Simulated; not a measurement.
# Twisted Ti3C2O2 MXene bilayer, 38.21° (98 atoms): cheaper and dearer calculations compared, part 2 of 2

One fixed geometry of twisted Ti3C2O2 MXene bilayer, 38.21° (98 atoms) is solved on a ladder of settings. A setting counts as converged where the r.m.s. difference of forces stays under 1 % of the r.m.s. force.

Kohn-Sham DFT, PBE+D3(BJ), PAW (set soft_2), plane waves.

The cell: 42 Ti, 28 C and 28 O. Beside vacuum, support functions can miss their usual error bounds without a warning. The main run has no spin polarisation.

So far. Step 8 (Cutoff 600 eV): Forces differ from the reference by 0.82 meV/Å r.m.s., 0.34 % of their size, within a tolerance of 1 %; the energy by -3.2 meV/atom. It took 63 s and 14 cycles; the reference's time can't be set against it, since the two runs asked for unlike analyses. Step 9 (A run with a doubtful setting): The change made on purpose: kpoints.mp_grid.grid = [1, 1, 1].

## 11. What the reference run shows

The comparisons rest on this run, so its electronic structure is set out here.

Length of the force by element:

| element | coordination | atoms | mean length of the force (eV/Å) | spread | least | most |
| --- | --- | --- | --- | --- | --- | --- |
| C | all | 28 | 0.591 | 0.179 | 0.109 | 0.947 |
| O | all | 28 | 0.221 | 0.130 | 0.0543 | 0.599 |
| Ti | all | 42 | 0.308 | 0.117 | 0.113 | 0.590 |

Löwdin charges by element (they lack the spilled electrons, 0.027 e an atom on average):

```csv
element,coordination,atoms,mean charge (e),spread,least,most
C,all,28,-0.847,0.0023,-0.852,-0.844
O,all,28,-0.605,0.0042,-0.612,-0.598
Ti,all,42,1.03,0.124,0.854,1.13
```

By region:

```
 region  atoms  mean length of the force (eV/Å)
layer 1     49                            0.323
layer 2     49                            0.405
```

States in the cell by windows of 1 eV, zero at the Fermi level; the larger projections on atomic orbitals stand beside the total:

```
from (eV)  to (eV)  total  layer 1  layer 2  Ti d   O p   C p   C s
      -14      -12    0.0      0.0      0.0   0.0   0.0   0.0   0.0
      -12      -11    6.9      3.4      3.4   0.2   0.0   0.1   3.1
      -11      -10   16.5      8.2      8.2   2.1   0.2   0.4   9.9
      -10       -9   32.7     16.2     16.3   6.9   0.3   0.3  22.2
       -9       -7    0.0      0.0      0.0   0.0   0.0   0.0   0.0
       -7       -6    2.4      1.2      1.2   0.6   0.8   0.6   0.0
       -6       -5   49.8     24.7     24.9  12.2  27.1   6.0   0.5
       -5       -4  103.6     51.7     51.4  24.7  59.5  14.0   1.0
       -4       -3   52.9     26.3     26.1  13.9  21.1  14.9   0.5
       -3       -2   65.5     32.6     32.5  23.5  13.0  26.5   0.5
       -2       -1   45.1     22.2     22.5  14.8   7.7  21.1   0.3
       -1        0   15.6      7.7      7.7   5.2   2.9   7.1   0.0
        0        1   22.6     11.2     11.2  16.0   3.0   3.2   0.1
        1        2   50.9     25.4     25.1  43.1   3.7   2.9   0.3
```

Between -26 and -14 eV lie 56 more states.

The stored curve holds about 447 of the 784 electrons; the rest, give or take the few that broadening carries across the Fermi level, lie in deeper levels below its range.

The levels nearest the highest filled one (over half full), pooled over k-points and spins:

```
level less the highest filled one (eV)  occupation
                               -0.0188        1.88
                               -0.0116        1.75
                               -0.0087        1.67
                                -0.007        1.62
                                -0.003        1.49
                                     0        1.38
                                0.0307       0.213
                                 0.424           0
                                 0.427           0
                                 0.428           0
                                 0.436           0
                                 0.444           0
```

Planar average of the electrostatic potential energy along the normal, with the Fermi level as zero, after a running mean with a triangular window 4 Å wide at its base:

| height (Å) | potential energy (eV) |
| --- | --- |
| 0.0 | 6.05 |
| 0.8 | 6.05 |
| 1.7 | 6.04 |
| 2.5 | 6.04 |
| 3.5 | 6.04 |
| 4.4 | 5.96 |
| 5.2 | 4.82 |
| 6.1 | 1.05 |
| 6.9 | -4.59 |
| 7.8 | -8.39 |
| 8.6 | -8.99 |
| 9.6 | -8.56 |
| 10.5 | -8.68 |
| 11.3 | -8.59 |
| 12.2 | -8.99 |
| 13.0 | -8.57 |
| 13.9 | -5.12 |
| 14.7 | -0.19 |
| 15.7 | 0.33 |
| 16.6 | -4.30 |
| 17.4 | -8.28 |
| 18.3 | -9.03 |
| 19.1 | -8.62 |
| 20.0 | -8.64 |
| 20.8 | -8.54 |
| 21.8 | -8.96 |
| 22.7 | -8.67 |
| 23.5 | -5.41 |
| 24.4 | 0.21 |
| 25.2 | 4.42 |
| 26.1 | 5.92 |
| 26.9 | 6.05 |
| 27.9 | 6.06 |
| 28.8 | 6.05 |
| 29.6 | 6.05 |
| 30.5 | 6.05 |

Electrostatic potential energy in the ca plane at fractional y = 0.000, with atoms of Ti and O within 0.2 Å of it. With pseudopotentials it is smooth inside the atoms' cores, unlike the true potential.

Values in eV, 12 rows by 16 columns, each cell a mean:
```
  2 -19  10   0 -16   6   0 -28  -9   5  -9 -11  11  11  11  11
  4   7  11  10   5   3  -7  -2   4  -6 -16   6  11  11  11  11
  5   8  10  10   7  -1 -27   5   6 -16 -29   3  10  11  11  11
  2   7  10  10   4   2  -2   1   5  -5 -13   6  11  11  11  11
-17   2  10   9  -8 -13   5   0   0   3   4   9  11  11  11  11
-17   2  10   8  -8 -13   4   5   2   0  -1   8  11  11  11  11
  1   7  10  10   4   1  -2   3   5  -7 -17   6  11  11  11  11
  1   6  11  10   4   2   1  -2   4  -2  -8   7  11  11  11  11
-24  -1  10   8 -12 -17   5   3  -7  -3   5   9  11  11  11  11
-31  -5   9   7 -20 -26   5   6 -17 -11   5   9  11  11  11  11
-10   0  10   8  -7  -7   4  -8  -2   4   3   6  11  11  11  11
 -1 -28   9  -5 -23   6  -2 -31 -12   7 -12 -18  11  11  11  11
```
Columns run along c (16.0 Å, from fractional 0.42 to 0.94 of the cell; values clipped at the 3rd and 97th percentile), rows up along a (8.0 Å). Atoms in or near the plane, at fractional coordinates: O at (0.45, 0.00), Ti at (0.66, 0.00), O at (0.77, 0.00), O at (0.55, 0.00).

Valence density in the ca plane at fractional y = 0.000, with atoms of Ti and O within 0.2 Å of it. It is the smooth field of the valence electrons, not physical close to the nuclei.

Ten steps, logarithmic in the rise over the least value, from '0' (0.00 × 1e0 e/Å³) to '9' (9.75 × 1e0 e/Å³), each cell a mean:
```
00001368863212258985221246886311478753222379
00000246643222236764332234654201256542223357
00000123455432223334443222321000123322344443
00000012478742222234554321110000011122455543
00000002589852222235665321110000001122456543
00000012478742222235554322111000011122455543
00000012345433322333443322221000122222344433
00000022332334433322333344332100123344333223
00000012222344443322223565421000123466422222
00000011222345443222233565321000012466532222
00000001234344432223333454210000011345433332
00000012356533322234444332210000011223344432
00000012466532222234544322221000012222345443
00000123455432222334443222321000122322344433
00000022333333333333333333321000123333333333
00000012222345543222224676421000012467532222
00000001112356653222225898521000013689732222
00000001112356653222225898510000013689742222
00000012222345543222224676421000113577532222
00000134432233345543222344543100235443222235
00000257753222358875222236775211367753222368
00001379874212269996211247996312489863112379
```
Columns run along c (16.0 Å, from fractional 0.14 to 0.67 of the cell), rows up along a (8.0 Å). Atoms in or near the plane, at fractional coordinates: Ti at (0.34, 0.00), O at (0.45, 0.00), O at (0.23, 0.00), Ti at (0.66, 0.00), O at (0.55, 0.00).

Mean Löwdin charges: C -0.85, O -0.60, Ti +1.03 e (they miss 0.34 % of the electrons, so they add up to more than the cell's charge). Within 0.4 eV of the Fermi level the largest share is Ti d (56 % of the projected weight). The potential stands 6.06 eV above the Fermi level over the upper face and 6.04 eV under the lower one, a reading of the work function, with no dipole correction.

## 12. Structure statistics

These statistics describe the geometry on which the runs were made.

Normalised to the volume that the atoms fill. Pair distribution functions g(r), in bins of 0.2 Å:

```
r (Å)  total  Ti-Ti   Ti-C  Ti-O    C-C   C-O    O-O
 1.90   1.84   0.00   0.00  7.55   0.00  0.00   0.00
 2.10   3.01   0.00  12.20  0.09   0.00  0.00   0.00
 2.30   0.09   0.00   0.36  0.00   0.00  0.00   0.00
 2.50   0.00   0.00   0.00  0.00   0.00  0.00   0.00
 2.70   0.39   0.00   0.00  0.00   0.00  2.34   0.14
 2.90   0.54   0.00   0.00  0.00   0.00  3.31   0.00
 3.10   3.96  10.55   0.00  0.00  14.33  0.00  10.35
 3.30   0.00   0.00   0.00  0.00   0.00  0.00   0.00
 3.50   0.27   0.00   0.00  0.91   0.00  0.00   0.54
 3.70   1.68   0.00   4.36  2.32   0.00  0.00   0.48
 3.90   0.17   0.00   0.58  0.14   0.00  0.00   0.00
 4.10   0.55   0.00   0.00  0.25   0.00  2.61   0.74
 4.30   0.61   2.10   0.00  0.13   2.37  0.00   0.00
 4.50   0.45   0.00   0.00  1.73   0.00  0.00   0.32
 4.70   1.16   0.13   0.54  4.12   0.00  0.00   0.00
 4.90   1.82   0.12   7.06  0.09   0.00  0.02   0.52
 5.10   0.95   0.11   0.00  0.16   0.00  5.37   0.25
 5.30   1.87   5.45   0.00  0.15   6.39  0.23   3.39
 5.50   0.13   0.34   0.00  0.14   0.00  0.21   0.04
 5.70   0.13   0.13   0.00  0.13   0.00  0.29   0.39
 5.90   0.34   0.08   0.12  0.18   0.00  1.36   0.36
 6.10   0.86   2.05   0.07  0.12   2.41  0.27   2.41
 6.30   0.99   0.22   0.17  3.59   0.00  0.12   0.10
 6.50   1.27   0.10   4.25  0.60   0.00  0.34   0.12
 6.70   0.82   0.13   0.19  0.19   0.35  3.98   0.36
 6.90   1.17   2.53   0.09  1.89   1.57  0.30   0.53
 7.10   0.88   0.14   2.44  0.96   0.06  0.09   0.04
 7.30   0.30   0.26   0.12  0.18   0.16  1.03   0.00
```

Bonds by pair of elements; cutoffs follow the first minimum of g(r), held within bounds set by covalent radii, and pairs that aren't listed don't count as bonded:

```
pair A-B  cutoff (Å)  bonds  mean length (Å)  spread (Å)  shortest (Å)  B about A  A about B
    Ti-C        2.64    168             2.17       0.014          2.13          4          6
    Ti-O        2.64     84             1.97       0.013          1.94          2          3
```

How many atoms have how many bonded neighbours:

| element | mean | 3 | 6 |
| --- | --- | --- | --- |
| C | 6 | 0 | 28 |
| O | 3 | 28 | 0 |
| Ti | 6 | 0 | 42 |

With the cutoffs above, all C atoms have 6, all O atoms have 3 and all Ti atoms have 6 bonded neighbours.

The surroundings of C79, which bears the longest force, nearest first, numbered as they follow in the input and with coordinates relative to it.

```
atom      x      y      z  distance (Å)  bonds  Löwdin charge (e)     Fx     Fy  Fz (eV/Å)
 C79   0.00   0.00   0.00          0.00      6              -0.85  -0.02  -0.22      -0.92
Ti81  -0.57   1.64   1.26          2.14      6               1.12   0.01   0.07       0.33
Ti67   1.73  -0.36   1.24          2.16      6               1.12  -0.07   0.26       0.44
Ti78   1.14   1.32  -1.28          2.16      6               0.86   0.17  -0.18      -0.08
Ti85   0.56  -1.67  -1.28          2.18      6               0.86   0.05   0.17      -0.10
Ti50  -1.73   0.32  -1.29          2.18      6               0.86   0.14  -0.16       0.03
Ti88  -1.16  -1.36   1.28          2.19      6               1.12   0.23   0.29      -0.05
 O55  -1.73   0.31   2.14          2.77      3              -0.60   0.12   0.04       0.59
 O83   1.14   1.31   2.18          2.78      3              -0.61   0.17   0.11      -0.03
 O90   0.59  -1.68   2.16          2.80      3              -0.60  -0.13   0.00       0.10
 C93  -2.29   1.96  -0.02          3.02      6              -0.85  -0.13   0.22      -0.65
 C58   2.87   0.98  -0.01          3.03      6              -0.85   0.02   0.15      -0.71
 C86  -0.57  -2.98  -0.02          3.03      6              -0.85  -0.05  -0.36      -0.50
```

The column of bonds counts only the pairs Ti-C within 2.64 Å, Ti-O within 2.64 Å; other neighbours, such as metal atoms beside each other in a compound, aren't counted, and periodic images can show an atom twice.

## 13. What came out

* free energy per atom: -1306.3957 eV/atom
* r.m.s. force component: 0.2412 eV/Å
* potential in mid-vacuum, over the Fermi level: 6.048 eV
* wall time of the 8 DFT runs: 7.4 min

What this shows: Tightening the reference moves its forces by 0.34 % with a cutoff of 600 eV and 0.14 % with cutting off the images along the normal, within the tolerance. No finished run tests a denser k-mesh on its own, so convergence there is open, and in a cell without a clear gap sampling can be the largest error. Of the other numerical variants, support functions low (0.36 %) stays within 1 % of the reference. Among the changes of functional, dispersion, potentials or spin set against this reference, functional RPBE+D3(BJ) moves the forces most, by 426 meV/Å r.m.s. (177 %). At 98 atoms the run with support functions low takes roughly 2.7 times the time of plane waves (whose run also made extra analyses, so the like-for-like ratio is larger), in 25 SCF cycles against 14. Differences between support functions and plane waves include what basis error the plane-wave run still has.

In the run with isolated slab (cell lengthened by the program): the potential stands 6.07 eV above the Fermi level over the upper face and 6.03 eV under the lower one, a reading of the work function. In the reference run: 7 levels are partly filled, by over 2 % (on the run's k-points): at this level the cell shows no clear gap. Levels of broken or missing bonds inside a gap of the host would look the same. The potential stands 6.06 eV above the Fermi level over the upper face and 6.04 eV under the lower one, a reading of the work function, with no dipole correction. With the cutoffs above, all C atoms have 6, all O atoms have 3 and all Ti atoms have 6 bonded neighbours.

**Limits.** The geometry was built by rule, was displaced at random and isn't relaxed at this level: its force components are 0.24 eV/Å r.m.s.

Measured cost of this study's runs, whether or not they are used above (Ti3C2O2, 98 atoms), all on 8 threads of AMD EPYC 9R45 (Zen 5), shared host:

| run | level | k-mesh | cutoff | runs | wall time |
| --- | --- | --- | --- | --- | --- |
| SCF and DOS | PBE+D3(BJ) | 2×2×1 | 420 eV | 2 | 44 to 90 s each |
| SCF | PBE+D3(BJ), low-accuracy support functions | 2×2×1 | 420 eV | 1 | 2 min |
| SCF and DOS | – | 2×2×1 | 420 eV | 1 | 48 s |
| SCF and DOS | revPBE+D3(BJ) | 2×2×1 | 420 eV | 1 | 37 s |
| SCF and DOS | RPBE+D3(BJ) | 2×2×1 | 420 eV | 1 | 39 s |
| SCF and DOS | PBE+D3(BJ) | 2×2×1 | 600 eV | 1 | 63 s |
| SCF (altered settings) | PBE+D3(BJ) | 1×1×1 | 420 eV | 1 | 5.9 s |

[Logs are printed without paths, hosts, clocks, repeated set-up lines and the standing remarks that a program may print on its own settings, such as how far it seeks lower states.]

[Hosts, paths, dates, database ids (printed as entryN), source tags and the programs' standing remarks are cut or masked in the printed files.]
